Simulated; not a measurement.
# Cr2W in the C11b ordering: electron–phonon coupling and resistivity, part 2 of 5

Wanted: the electron–phonon coupling λ, α²F(ω) and the phonon-limited resistivity of Cr2W in the C11b ordering, on meshes from cheap to dear.

DFT PBEsol, scalar-relativistic, plane waves, PAW.

So far. Step 4 (Relaxation): The largest force is now 0.0031 eV/Å and the largest stress component 0.011 GPa. Step 5 (Relaxing tightly for phonons): The largest force is now 1.3e-4 eV/Å and the largest stress component 0.0018 GPa, small enough for phonons. The relaxed cell has a = 2.948, c = 8.804 Å (conventional setting).

The structure was built from a prototype and need not be the compound's stable phase.

### Step 6. Phonons: q 2×2×2, k 6×6×6

Before any scattering is computed, the phonons show whether the structure is a minimum.

input.yaml reads:

```yaml
crystal:
  lattice:
    - [2.948288012, 0.0, 0.0]
    - [0.0, 2.948288012, 0.0]
    - [1.474144006, 1.474144006, 4.4021627539]
  atoms:
    - { symbol: W, position: [0.0, 0.0, 0.0] }
    - { symbol: Cr, position: [0.6716653568, 0.6716653568, 0.6566692865] }
    - { symbol: Cr, position: [0.3283346432, 0.3283346432, 0.3433307135] }
kpoints:
  mp_grid: { grid: [6, 6, 6] }
hamiltonian:
  xc: pbesol
scf:
  occupations: { method: methfessel_paxton, width: 0.2 }
output:
  eigenvalues: true
phonons:
  method: dfpt
  qmesh: [2, 2, 2]
  temperatures: { t_max: 1000, t_step: 50 }
  qpath:
    path:
      - [[0.0, 0.0, 0.0], [0.5, 0.5, 0.5], [0.5, 0.5, 0.75], [0.5, 0.0, 0.5], [0.0, 0.0, 0.0], [0.0, 0.0, 0.5], [0.44393167, 0.0, 0.72196583]]
      - [[0.55606833, 0.0, 0.27803417], [0.0, 0.0, 0.0]]
      - [[0.5, 0.5, 0.5], [0.55606833, 0.44393167, 0.5]]
      - [[0.44393167, 0.44393167, 0.94393167], [0.0, 0.0, 0.5]]
    npoints: 10
```

Command:

```bash
dft run input.yaml --threads 4 --pin off --max-ram 8192MiB --backend cpu --events-out ev --progress --plain --runs-dir out
```

Numbers of over 12 decimals in the logs are rounded to 6 here.

What it wrote:

```text
Warning: phonons: the dynamical matrix that this run interpolates holds no multipole term above the dipole-dipole one, and a site of this crystal is no centre of inversion, so its interpolated transverse optical and acoustic branches and sound speeds can stay off near Gamma, and the density of states and the thermodynamics with them. What a run solves at a wave vector of phonons.qpoints, Gamma apart, where the deck admits one, is free of this, and under fd what a larger phonons.supercell samples
[...]
Crystal: 3 atoms, lattice volume = 38.265 Å³
Basis set: ecut = 420 eV, 747 PW (Γ), exchange–correlation on 72×72×72 points (8 copies of the dense FFT grid, shifted against one another)
Bands: 26, of which v1, the nominal top of the filled ones, is band 21 counted from 1 (20 counted from 0)
Symmetry: 16 space group operations
k-points: 30 of 216
[...]
SCF iter   1: F=—  HF=-16954.768627 eV  |F-HF|=—  |Δ(HF+E_count)|=         —  Δρ=1.47e-2  dr2=7.40e-2  ethr=1.77e-3  ⟨swp⟩=4.7  Hψ=2634  notcnv=0
[...]
SCF iter   9: F=-16954.760241 eV  HF=-16954.760241 eV  |F-HF|=7.28e-12  |Δ(HF+E_count)|=  7.28e-12  S|Δr|=    0.00e0  Δρ=8.66e-8  dr2=3.34e-12  ethr=1.00e-12  ⟨swp⟩=5.7  Hψ=3196  notcnv=0
SCF 1 converged in 9 iterations: F = -16954.760241 eV  dr2 = 3.34e-12
[...]
SCF iter   1: F=—  HF=-16954.760239 eV  |F-HF|=—  |Δ(HF+E_count)|=         —  Δρ=3.97e-7  dr2=3.47e-11  ethr=2.06e-8  ⟨swp⟩=3.6  Hψ=4833  notcnv=0
eigensolver tolerance schedule: the retry pair's looser diagonalisation over-reported the residual by 249335.77 of it (diagonalisation noise at an unbounded share of the residual, at the tolerance the schedule requests for it); recorded, not acted on — ethr = c·dr2/N_el stays at c = 1.0e-1
[...]
SCF iter   2: F=—  HF=-16954.760241 eV  |F-HF|=—  |Δ(HF+E_count)|=   2.08e-6  S|Δr|=    0.00e0  Δρ=2.25e-7  dr2=1.67e-11  ethr=1.00e-12  ⟨swp⟩=3.4  Hψ=1786  notcnv=0
SCF iter   3: F=-16954.760241 eV  HF=-16954.760241 eV  |F-HF|=7.28e-12  |Δ(HF+E_count)|=  7.28e-12  S|Δr|=    0.00e0  Δρ=1.34e-7  dr2=6.13e-12  ethr=1.00e-12  ⟨swp⟩=2.3  Hψ=1591  notcnv=0
SCF 2 converged in 3 iterations: F = -16954.760241 eV  dr2 = 6.13e-12
phonons: the bands overlap, so this run is a metal and interpolates without the dipole-dipole term. If the crystal is really an insulator or semiconductor, its LO-TO splitting is missing
NSCF: frozen V_eff on 30 k-points
[...]
DFPT response loops at q = (0, 0, 0) (fractional): preconditioner auto → Kerker (q_TF=auto, 2.771 Å⁻¹) (partly filled bands, converged f_vac=0.000); β = 1.00, the filter's whole step (`scf.mixing.beta` (0.50) is not read by the response loops under this deck's `scf.mixing.preconditioner`; to damp them name `kerker` or `kerker_dos`, under which they read `scf.mixing.beta`, and type it under 1.00, their step now; both keys bind the ground state too); Broyden in place of MSR1
[...]
SCF converged after 9 iterations
Stability not checked: this state was not tested for a lower state beside it, because cold or Methfessel-Paxton smearing, or corrected tetrahedra, fill the levels in a way that the test cannot read (fill_not_monotonic; see scf.lower_state_search)
Free energy (F): -16954.760241 eV
[...]
Internal energy: -16954.759808 eV  (E = F + TS)
E sigma→0 (E₀):  -16954.760132 eV
Entropy (-TS):   -0.000433 eV (-0.144 meV/atom)
Fermi energy:    21.025590 eV
[...]
--- Band table (eV; the first three rows and the last of 30) ---
  k-point 0: bands = [... 17 lower, 19.9384, 20.0160, 20.0160, 21.2878, 21.2878, 22.2072, 22.2072, 22.2491, ... 1 higher]
  k-point 1: bands = [... 17 lower, 19.9929, 19.9929, 20.0324, 20.7888, 20.7888, 22.0756, 22.0895, 22.2810, ... 1 higher]
  k-point 2: bands = [... 17 lower, 19.9536, 19.9536, 20.2845, 20.2921, 20.2921, 21.4195, 21.5920, 22.3302, ... 1 higher]
  k-point 29: bands = [... 17 lower, 18.7277, 18.8962, 20.2990, 21.3358, 21.9965, 22.1479, 22.1586, 22.1852, ... 1 higher]
--- Phonons (Γ-DFPT): 4 representative perturbations + reference (Σ response iterations 12) ---
  ASR residual: 6.061e-5 → 0.000e0 eV/Å²; symmetrization residual: 1.214e-5 eV/Å²
  ASR residual per site (eV/Å²): 2.53e-5 6.06e-5 6.06e-5
  Γ frequencies (cm⁻¹): 0.00 0.00 0.00 180.42 180.42 191.77 191.77 272.40 349.56
--- Phonons (arbitrary-q DFPT): 4 irreducible q on the 2×2×2 mesh ---
  q = [0.0000, 0.0000, 0.0000] (star 1, of the zone-centre solve; hermiticity 1.34e-6, symmetrization 2.15e-13): -0.00 -0.00 0.00 180.42 180.42 191.77 191.77 272.40 349.56
  q = [0.0000, 0.0000, -0.5000] (star 1, 4 solved perturbations in 152 linear systems a pass and spin channel, the states on 46 of 216 k-point pairs; hermiticity 8.94e-7, symmetrization 2.55e-13): 88.64 88.64 143.97 148.30 148.30 208.23 208.23 254.91 275.34
  q = [0.0000, -0.5000, 0.0000] (star 4, 6 solved perturbations on 68 of 216 k-point pairs; hermiticity 1.07e-4, symmetrization 1.01e-4): 113.33 128.71 183.82 197.02 201.72 252.10 297.91 308.16 325.05
[...]
sum rule: each row above includes the acoustic sum rule's correction from the zone centre's row sums; it moved no ω² by more than (0.56 cm⁻¹)²
  mesh force constants: q→R imaginary residual 2.03e-17; ASR residual 6.061e-5 → 0.000e0 eV/Å²; symmetrization residual 7.105e-15 eV/Å²
  interpolated dispersion: 94 rows × 9 modes
  density of states and harmonic sums: on the 22×22×14 q-mesh, interpolated from the force constants of a 2×2×2 supercell (no non-analytic term)
  largest difference from the sums on the solved wave vectors: F 5.60e-2 eV, S 8.83e-5 and C_V 3.23e-5 eV/K
  zero-point energy: 0.122364 eV/cell   skipped modes (ω ≤ 0): 3   left out of the sums: 4.92e-5 of the cell's modes: C_V's classical limit lies that fraction below 3 k_B per atom; for a crystal, a wire or a layer, F and S can be off by more, and a phonons.interpolated_qmesh denser along its periods is the remedy for the sampling
```

Run time: 23 s. Hardware: 4 threads of Intel Xeon Platinum 8375C at 2.90GHz (Ice Lake), shared host; peak memory 0.7 GiB.

The column dr2 measures how far the density is from self-consistency, as an energy; F and HF (Harris–Foulkes) agree once it is small.

This step gave:

| Quantity | Value |
| --- | --- |
| zero point energy | 0.1224 eV/cell |
| share of imaginary modes in the plain interpolation between solved wavevectors | 0 |
| highest frequency, solved or plainly interpolated | 349.6 cm⁻¹ |
| Debye temperature (second moment) | 427 K |

Solved on the 2×2×2 mesh alone; all other wavevectors are interpolated. Phonon branches along the path, in cm⁻¹:

```
     point  branch 1  branch 2  branch 3  branch 4  branch 5  branch 6  branch 7  branch 8  branch 9
         Γ         0         0         0       180       180       192       192       272       350
   halfway       109       152       163       239       242       245       251       278       324
         X       144       183       189       265       277       286       297       297       304
   halfway       146       184       188       261       279       284       298       299       303
         P       148       186       186       258       282       282       300       300       301
   halfway       138       156       189       237       255       258       291       304       312
         N       113       129       184       197       202       252       298       308       325
   halfway        96        97       159       174       194       239       245       276       332
         Γ         0         0         0       180       180       192       192       272       350
   halfway        57        57       109       165       165       202       202       243       329
         M        89        89       144       148       148       208       208       255       275
   halfway        93       133       144       159       211       227       256       264       281
         S       110       128       177       197       205       256       294       311       314
jump to S0       110       128       177       197       205       256       294       311       314
   halfway        93       105       170       183       184       246       252       287       332
         Γ         0         0         0       180       180       192       192       272       350
 jump to X       144       183       189       265       277       286       297       297       304
   halfway       144       182       188       264       278       285       295       299       303
         R       144       181       188       263       278       283       292       300       302
 jump to G       144       181       188       263       278       283       292       300       302
   halfway       131       137       151       226       227       248       262       266       285
         M        89        89       144       148       148       208       208       255       275
```

The phonon branches as a text plot (rows in cm⁻¹; labels by their first letter):

```
    342 |****                    *****             ****
    328 |    **            ******     *          **
    313 |      **       ******         *      ****
    299 |        **************              * ** *    ****
    284 |     ***********      *        * *****  * *   *********
    269 |***** *****  ***     * *****    *  *     * **********  *
    255 |     ****  ************     *  **** ******      **** ***
    240 |    **          *     **     **   **      *      ** *
    226 |    *           **               *                 * **
    211 |   *             **     *     ********     *        * **
    197 |***             **************       ****   **       *
    182 |**     *********  ***** ****     *  * ***********    **
    168 |     **       **      **    **     ***          ***   *
    153 |    **     ***         *      ******      *       **   *
    138 |    *  ****   ****            ******          ******* **
    124 |   *  *           ****            * *****  *       ***
    109 |   * *            ***** *    *   *   ** **           **
     95 |  * *                  *        *****     *           **
     80 |  **                     *    **          * *
     66 |                        *   *              *
     51 | **                      *   *              *
     36 | *                       ** *               **
     22 | *                        **                 *
      7 |*                          *
         Γ         X P      N       Γ   M     S|S    Γ|R|G      M
```

Lowest modes at the softest wavevector of the mesh. Modes at q = (0.000, 0.000, 0.500), with each element's share of the kinetic energy:

```
mode  frequency (cm⁻¹)  W %  Cr %
   1              88.6   88    12
   2              88.6   88    12
   3             144.0   95     5
   4             148.3    0   100
   5             148.3    0   100
   6             208.2   12    88
```

Displacements in mode 2 (88.6 cm⁻¹), the largest set to 1, in the home cell:
```
W1   0.00  1.00  0.00
Cr2  0.00 -0.49  0.00
Cr3  0.00  0.49  0.00
```

Displacements in mode 6 (208.2 cm⁻¹), the largest set to 1, in the home cell:
```
W1  -0.28  0.00  0.00
Cr2 -1.00  0.00  0.00
Cr3  1.00  0.00  0.00
```

Among the solved wavevectors the lowest mode, translations apart, is 88.6 cm⁻¹, so these are real on this k mesh.

(Part 2 of 5 ends here.)

[Logs are printed without paths, hosts, clocks, repeated set-up lines and the standing remarks that a program may print on its own settings, such as how far it seeks lower states.]

[Hosts, paths, dates, database ids (printed as entryN), source tags and the programs' standing remarks are cut or masked in the printed files.]
